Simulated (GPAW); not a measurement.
# BeZn3Te4 (ordered alloy, started on the wurtzite lattice) (P3m1): G0W0 with GPAW, start to end, part 2 of 2

Aim: the G0W0 gap of BeZn3Te4 (ordered alloy, started on the wurtzite lattice) (P3m1) on PBE, step by step.

GPAW 26.7.0; PBE and many-body steps on it, plane waves. Known limits of the many-body steps: not at the basis limit; no spin-orbit coupling; coarse k mesh.

So far. Step 3 (Ground state): The gap is direct, at Γ.

The structure was built from a prototype and need not be the compound's stable phase.

### Step 4. Bands along the symmetry lines

Level of this step: DFT, PBE, plane waves, PAW (GPAW).

The cheap functional maps the bands first; the places of the edges decide which points the dearer methods must see.

run.py reads:

```python
import json
import numpy as np
from gpaw.mpi import world
from gpaw import GPAW

path = [[0.000000, 0.000000, 0.000000],
    [0.062500, 0.000000, 0.000000],
    [0.125000, 0.000000, 0.000000],
    [0.187500, 0.000000, 0.000000],
    [0.250000, 0.000000, 0.000000],
    [0.312500, 0.000000, 0.000000],
    [0.375000, 0.000000, 0.000000],
    [0.437500, 0.000000, 0.000000],
    [0.500000, 0.000000, 0.000000],
    [0.479167, 0.041667, 0.000000],
    [0.458333, 0.083333, 0.000000],
    [0.437500, 0.125000, 0.000000],
    [0.416667, 0.166667, 0.000000],
    [0.395833, 0.208333, 0.000000],
    [0.375000, 0.250000, 0.000000],
    [0.354167, 0.291667, 0.000000],
    [0.333333, 0.333333, 0.000000],
    [0.291667, 0.291667, 0.000000],
    [0.250000, 0.250000, 0.000000],
    [0.208333, 0.208333, 0.000000],
    [0.166667, 0.166667, 0.000000],
    [0.125000, 0.125000, 0.000000],
    [0.083333, 0.083333, 0.000000],
    [0.041667, 0.041667, 0.000000],
    [0.000000, 0.000000, 0.000000],
    [0.000000, 0.000000, 0.062500],
    [0.000000, 0.000000, 0.125000],
    [0.000000, 0.000000, 0.187500],
    [0.000000, 0.000000, 0.250000],
    [0.000000, 0.000000, 0.312500],
    [0.000000, 0.000000, 0.375000],
    [0.000000, 0.000000, 0.437500],
    [0.000000, 0.000000, 0.500000],
    [0.062500, 0.000000, 0.500000],
    [0.125000, 0.000000, 0.500000],
    [0.187500, 0.000000, 0.500000],
    [0.250000, 0.000000, 0.500000],
    [0.312500, 0.000000, 0.500000],
    [0.375000, 0.000000, 0.500000],
    [0.437500, 0.000000, 0.500000],
    [0.500000, 0.000000, 0.500000],
    [0.479167, 0.041667, 0.500000],
    [0.458333, 0.083333, 0.500000],
    [0.437500, 0.125000, 0.500000],
    [0.416667, 0.166667, 0.500000],
    [0.395833, 0.208333, 0.500000],
    [0.375000, 0.250000, 0.500000],
    [0.354167, 0.291667, 0.500000],
    [0.333333, 0.333333, 0.500000],
    [0.291667, 0.291667, 0.500000],
    [0.250000, 0.250000, 0.500000],
    [0.208333, 0.208333, 0.500000],
    [0.166667, 0.166667, 0.500000],
    [0.125000, 0.125000, 0.500000],
    [0.083333, 0.083333, 0.500000],
    [0.041667, 0.041667, 0.500000],
    [0.000000, 0.000000, 0.500000],
    [0.500000, 0.000000, 0.500000],
    [0.500000, 0.000000, 0.437500],
    [0.500000, 0.000000, 0.375000],
    [0.500000, 0.000000, 0.312500],
    [0.500000, 0.000000, 0.250000],
    [0.500000, 0.000000, 0.187500],
    [0.500000, 0.000000, 0.125000],
    [0.500000, 0.000000, 0.062500],
    [0.500000, -0.000000, 0.000000],
    [0.333333, 0.333333, 0.500000],
    [0.333333, 0.333333, 0.437500],
    [0.333333, 0.333333, 0.375000],
    [0.333333, 0.333333, 0.312500],
    [0.333333, 0.333333, 0.250000],
    [0.333333, 0.333333, 0.187500],
    [0.333333, 0.333333, 0.125000],
    [0.333333, 0.333333, 0.062500],
    [0.333333, 0.333333, 0.000000]]
calc = GPAW('gs.gpw').fixed_density(kpts=path,
    symmetry='off',
    nbands=41,
    convergence={'bands': 37},
    txt='bands.txt')
res = {}
kpts = calc.get_ibz_k_points()
res['kpts'] = kpts
res['eigenvalues'] = [calc.get_eigenvalues(kpt=k) for k in range(len(kpts))]
res['n_electrons'] = calc.get_number_of_electrons()

if world.rank == 0:
    with open('result.json', 'w') as f:
        json.dump(res, f, default=lambda x: x.tolist())
```

Run with:

```
$ mpirun -n 8 gpaw python run.py
```

Numbers of over 12 decimals in the logs are rounded to 6 here.

What it wrote:

```text
Diagonalizing LCAO Hamiltonian
Converting LCAO to pw mode
convergence criteria:
- Maximum integral of absolute [eigenst]ate change: 4e-08 eV^2 / valence electron
maximum number of iterations: 100

SCF iterations
|iter     |     time |      energy | eigst |  dens |
|iter:   1|  |             | +1.63 |       |
|iter:   2|  |             | +0.76 |       |
|iter:   3|  |             | +0.22 |       |
[...]
|iter:  34|  |             | -7.04 |       |
|iter:  35|  |             | -7.18 |       |
|iter:  36|  |             | -7.51c|       |
SCF steps: 36
  __  _  _
 | _ |_)|_||  |
 |__||  | ||/\| - 26.7.0

Input parameters:
  mode=PW(ecut=600.0),
  convergence={'bands': 37},
  gpts=array([25, 25, 80]),
  kpts=KPoints(kpts=array([[ 0.      ,  0.      ,  0.      ],
         [ 0.0625  ,  0.      ,  0.      ],
         [ 0.125   ,  0.      ,  0.      ],
         [ 0.1875  ,  0.      ,  0.      ],
[...]
[ 0.479167,  0.041667,  0.      ],
         [ 0.458333,  0.083333,  0.      ],
[...]
[ 0.416667,  0.166667,  0.      ],
[...]
[ 0.5     ,  0.      ,  0.0625  ],
         [ 0.5     , -0.      ,  0.      ],
[...]
[ 0.333333,  0.333333,  0.125   ],
         [ 0.333333,  0.333333,  0.0625  ],
         [ 0.333333,  0.333333,  0.      ]])),
  maxiter=100,
  nbands=41,
  occupations=Occupations(name='fermi-dirac', width=0.001, fixmagmom=False),
  parallel={},
  symmetry=Symmetry(point_group=False, time_reversal=False),
  xc=XC(name='PBE')
```

Run time: 2.5 min. Hardware: 8 MPI ranks of Arm Neoverse V1, shared host; peak memory 2.7 GiB; 20 min of CPU time.

This step gave:

* gap: 1.469 eV
* k of the valence top: 0, 0, 0
* k of the conduction bottom: 0, 0, 0
* least direct gap: 1.469 eV

The gap is 1.469 eV, as in the run before at this level.

Electronic bands along the path, in eV, zero at the top of the highest filled band:

```
    point  band 28  band 29  band 30  band 31  band 32  band 33  band 34  band 35
        Γ    -0.43    -0.23     0.00     0.00     1.47     1.81     2.31     2.44
  halfway    -1.25    -1.07    -0.83    -0.50     2.31     2.68     2.80     3.08
        M    -1.75    -1.68    -1.56    -0.94     1.90     2.13     2.25     2.94
  halfway    -2.05    -1.68    -1.61    -1.43     2.42     2.73     3.27     3.34
        K    -2.50    -2.23    -1.53    -1.35     2.61     2.83     2.90     4.57
  halfway    -1.71    -1.52    -0.99    -0.95     2.95     3.12     3.33     3.67
        Γ    -0.43    -0.23     0.00     0.00     1.47     1.81     2.31     2.44
  halfway    -0.33    -0.33    -0.04    -0.04     1.71     1.94     2.18     2.57
        A    -0.23    -0.23    -0.11    -0.11     1.82     1.99     2.37     2.57
  halfway    -1.10    -0.89    -0.78    -0.66     2.08     2.48     2.92     3.14
        L    -1.70    -1.48    -1.23    -1.12     1.88     2.11     2.34     2.45
  halfway    -2.02    -1.95    -1.68    -1.50     2.63     2.89     3.30     3.50
        H    -2.14    -2.07    -1.90    -1.83     3.42     3.45     3.45     3.48
  halfway    -1.27    -1.15    -1.08    -0.90     2.49     2.94     3.49     3.63
        A    -0.23    -0.23    -0.11    -0.11     1.82     1.99     2.37     2.57
jump to L    -1.70    -1.48    -1.23    -1.12     1.88     2.11     2.34     2.45
  halfway    -1.83    -1.49    -1.40    -1.00     1.83     2.14     2.34     2.68
        M    -1.75    -1.68    -1.56    -0.94     1.90     2.13     2.25     2.94
jump to H    -2.14    -2.07    -1.90    -1.83     3.42     3.45     3.45     3.48
  halfway    -2.35    -2.31    -1.67    -1.53     2.87     2.99     3.11     4.13
        K    -2.50    -2.23    -1.53    -1.35     2.61     2.83     2.90     4.57
```

### Step 5. Empty states on the mesh, 3×3×1 mesh, 370 bands

The sums over transitions need many empty states on a uniform mesh; this step solves for them.

run.py reads:

```python
import json
import numpy as np
from gpaw.mpi import world
from gpaw import GPAW

calc = GPAW('gs.gpw').fixed_density(kpts={'size': (3, 3, 1), 'gamma': True},
    nbands=431,
    convergence={'bands': 370},
    txt='nscf.txt')
calc.write('full.gpw', mode='all')
res = {}
kpts = calc.get_ibz_k_points()
res['kpts'] = kpts
res['eigenvalues'] = [calc.get_eigenvalues(kpt=k) for k in range(len(kpts))]
res['n_electrons'] = calc.get_number_of_electrons()

if world.rank == 0:
    with open('result.json', 'w') as f:
        json.dump(res, f, default=lambda x: x.tolist())
```

Run with:

```
$ mpirun -n 8 gpaw python run.py
```

What it wrote:

```text
Diagonalizing LCAO Hamiltonian
Converting LCAO to pw mode
convergence criteria:
- Maximum integral of absolute [eigenst]ate change: 4e-08 eV^2 / valence electron
maximum number of iterations: 100

SCF iterations
|iter     |     time |      energy | eigst |  dens |
|iter:   1|  |             | +4.74 |       |
|iter:   2|  |             | +3.57 |       |
|iter:   3|  |             | +2.67 |       |
[...]
|iter:  23|  |             | -7.29 |       |
|iter:  24|  |             | -7.39 |       |
|iter:  25|  |             | -7.66c|       |
SCF steps: 25
  __  _  _
 | _ |_)|_||  |
 |__||  | ||/\| - 26.7.0

Input parameters:
  mode=PW(ecut=600.0),
  convergence={'bands': 370},
  gpts=array([25, 25, 80]),
  kpts=MonkhorstPack(size=(3, 3, 1), gamma=True),
  maxiter=100,
  nbands=431,
  occupations=Occupations(name='fermi-dirac', width=0.001, fixmagmom=False),
  parallel={},
  xc=XC(name='PBE')
# Writing to full.gpw (mode='all')
  [... matrices ...]

timing:  # [seconds]
  Total: 0.121  # ━━━━━━━━━━━━━━━━━━━━━━━━━━━━━━━━━━━━━━━━━━━━━━━━━━━━━━━━━━━
```

Wall time 2 min (8 MPI ranks); peak memory 1.8 GiB; 16 min of CPU time.

Numbers from this step:

| Quantity | Value |
| --- | --- |
| gap | 1.469 eV |
| k of the valence top | 0, 0, 0 |
| k of the conduction bottom | 0, 0, 0 |
| least direct gap | 1.469 eV |
| k points computed | 3 |
| lowest point of the top converged band, above the valence top | 68.5887 eV |

On this mesh the gap is 1.469 eV.

### Step 6. Screening and self-energy, 3×3×1 mesh, 167 bands, screening to 48 eV

G0W0 replaces the xc potential by the self-energy, built once from these orbitals. Only a window of levels is corrected, while the sums run over the empty bands that the input names.

This step: G0W0 on PBE, plane waves, PAW.

run.py reads:

```python
import json
import numpy as np
from gpaw.mpi import world
from gpaw.response.g0w0 import G0W0

gw = G0W0('full.gpw',
    filename='gw',
    kpts=[0],
    bands=(29, 33),
    ecut=48,
    nbands=167,
    integrate_gamma='WS',
    ppa=True)
gw.calculate()
res = {mode: {k: v for k, v in r.items() if k != 'sigma_eskwn'}
       for mode, r in gw.all_results.items()}

if world.rank == 0:
    with open('result.json', 'w') as f:
        json.dump(res, f, default=lambda x: x.tolist())
```

Run with:

```
$ mpirun -n 8 gpaw python run.py
```

What it wrote:

```text
Using integrator: PointIntegrator
FrequencyGridDescriptor(from 0.000+0.000j to 0.000+27.211j eV, 2 points)
Nonperiodic BCs:  [False False False]
Using integrator: PointIntegrator
FrequencyGridDescriptor(from 0.000+0.000j to 0.000+27.211j eV, 2 points)
Nonperiodic BCs:  [False False False]
  ___  _ _ _
 |   || | | |
 | | || | | |
 |__ ||_____|
 |___|

BZ k-points: Symmetries present (total): 6

  [... matrices ...]
9 k-points: 3 x 3 x 1 Monkhorst-Pack grid
3 k-points in the irreducible part of the Brillouin zone
       k-points in crystal coordinates                weights
   0:     0.00000000    0.00000000    0.00000000          1/9
   1:     0.33333333    0.00000000    0.00000000          6/9
   2:     0.33333333    0.33333333    0.00000000          2/9

Distributing spins, k-points and bands (1 x 1 x 4) over 8 processes
Number of blocks: 1

Quasi particle states:
k-points (IBZ indices): [0]
Band range: (29, 33)
  [... matrices ...]
Computational parameters:
Plane wave cut-off: 48 eV
Number of bands: 167
Coulomb cutoff: None
Broadening: 0.1 eV

fxc modes: GW
Kernel: RPA
Using Godby-Needs plasmon-pole approximation:
  Fitting energy: i*E0, E0 = 1.000 Hartree
Summing all q:

Calculating screened Coulomb potential
No Coulomb truncation
FrequencyGridDescriptor(from 0.000+0.000j to 0.000+27.211j eV, 2 points)
Removing empty qpoint cache files...

Calculating chi0 body with:
    Ground state adapter containing:
    Number of spins: 1
    Number of kpoints: 9
    Number of irreducible kpoints: 3
    Number of completely occupied states: 31
    Number of partially occupied states: 31
    Occupied states memory: 23.651123046875 M / cpu

    Linear response parametrization:
    q_c: [0.0, 0.0, 0.0]
    Number of frequency points: 2
    Planewave cutoff: 48.0
    Number of bands: 167
    Number of planewaves: 177
    Broadening (eta): 1e-06
    comm.size: 8
    kncomm.size: 8
    blockcomm.size: 1

    Memory estimate of potentially large arrays:
        chi0_wGG: 0.956085 M / cpu
Integrating chi0 body.

Symmetries of q_c:
    Direct symmetries (Uq -> q): 6
    Indirect symmetries (TUq -> q): 6
In total 12 allowed symmetries.

  [... matrices ...]
3 groups of equivalent kpoints. 66.666667% reduction.

Integral kind: response function
Integrating chi0 head and wings.

Symmetries of q_c:
    Direct symmetries (Uq -> q): 6
    Indirect symmetries (TUq -> q): 6
In total 12 allowed symmetries.

  [... matrices ...]
3 groups of equivalent kpoints. 66.666667% reduction.

Integral kind: response function wings

Calculating chi0 body with:
    Ground state adapter containing:
    Number of spins: 1
    Number of kpoints: 9
    Number of irreducible kpoints: 3
    Number of completely occupied states: 31
    Number of partially occupied states: 31
    Occupied states memory: 23.651123046875 M / cpu

[... the further q-points ...]

Results:
f:      Occupation numbers
eps:     KS-eigenvalues [eV]
vxc:     KS vxc [eV]
exx:     Exact exchange [eV]
sigma:   Self-energies [eV]
dsigma:  Self-energy derivatives
Z:       Renormalization factors
qp:      QP-energies [eV]

k-point 0 (0): (0.000, 0.000, 0.000)                GW
band       f     eps     vxc     exx   sigma  dsigma       Z      qp
                                                                   GW
  29   1.000   4.021 -16.433 -18.717   2.024  -0.262   0.792   3.815
  30   1.000   4.021 -16.433 -18.717   2.025  -0.262   0.792   3.815
  31   0.000   5.490 -14.044  -9.660  -3.258  -0.250   0.800   6.391
  32   0.000   5.835 -12.380  -8.137  -3.446  -0.256   0.796   6.470
```

Elapsed: 22 s, on 8 MPI ranks; peak memory 3.5 GiB.

This step gave:

| Quantity | Value |
| --- | --- |
| G0W0 gap on the points computed | 2.575 eV |
| least direct G0W0 gap on the computed points | 2.575 eV |
| Z at the valence top | 0.7924 |
| Z at the conduction bottom | 0.8003 |
| starting gap on the mesh | 1.469 eV |
| k of the valence top | 0, 0, 0 |
| k of the conduction bottom | 0, 0, 0 |

The gap on the mesh goes from 1.47 eV to 2.58 eV, a correction of +1.11 eV.

Limits: finite bands, cutoff and mesh; no spin-orbit coupling; coarse k mesh. v1 is the top filled band, c1 the lowest empty one. The levels before and after the correction (eV, zero at the valence-band top of each column):

```
           conduction bottom  valence top
Kohn-Sham               1.47         0.00
     G0W0               2.58         0.00
```

|  | level | energy (eV) |
| --- | --- | --- |
| Kohn-Sham | Γ v2-v1 | 0.000 |
| Kohn-Sham | Γ c1 | 1.469 |
| Kohn-Sham | Γ c2 | 1.814 |
| G0W0 | Γ v2-v1 | 0.000 |
| G0W0 | Γ c1 | 2.575 |
| G0W0 | Γ c2 | 2.654 |

### Step 7. Where the time went

Times are wall times on 8 MPI ranks of Arm Neoverse V1, shared host, good to a factor of about two.

```
                          step     time  share  memory (GiB)
                    relaxation    5 min   47 %           3.1
                  ground state     53 s    8 %           2.1
bands along the symmetry lines  2.5 min   23 %           2.7
      empty states on the mesh    2 min   18 %           1.8
     screening and self-energy     22 s    3 %           3.5
```

### Step 8. Summary of results

- PBE gap: 1.47 eV, direct
- G0W0 gap on the mesh: 2.58 eV
- GW settings: 3×3×1 mesh, 167 bands, screening to 48 eV, Godby-Needs plasmon pole
- known limits: not at the basis limit; no spin-orbit coupling; coarse k mesh

G0W0 moves the gap on the mesh from 1.47 eV to 2.58 eV (+1.11 eV), with Z of 0.79 and 0.80 at the edges. Only 1 of the mesh's irreducible points was corrected, so a valley elsewhere could overtake. The dearest step here is «relaxation». Bands and cutoff are finite, so the gap is not at the basis limit. The miss can reach some tenths of an eV and take either sign; the mesh is an error of its own. These stock PAW sets were not made for GW; the filled d or f shell of Te lies in the frozen core, which bears on start and correction. In the G0W0 run levels were corrected at 1 k point alone, so a gap called «on the mesh» is the least over those, and an edge elsewhere would be missed. The 3×3×1 mesh is coarse for this cell, which bears on the long-range parts of exchange and screening. The many-body steps are scalar-relativistic: spin-orbit coupling is not in them.

[Paths, hosts, dates, memory and timing lines, banners, echoed tables and standing remarks are left out of the program output.]

[Logs are printed without paths, hosts, clocks, repeated set-up lines and the standing remarks that a program may print on its own settings, such as how far it seeks lower states.]

[Runs of the session that timed out or met a known fault of the program may be left out.]

[Hosts, paths, dates, database ids (printed as entryN), source tags and the programs' standing remarks are cut or masked in the printed files.]
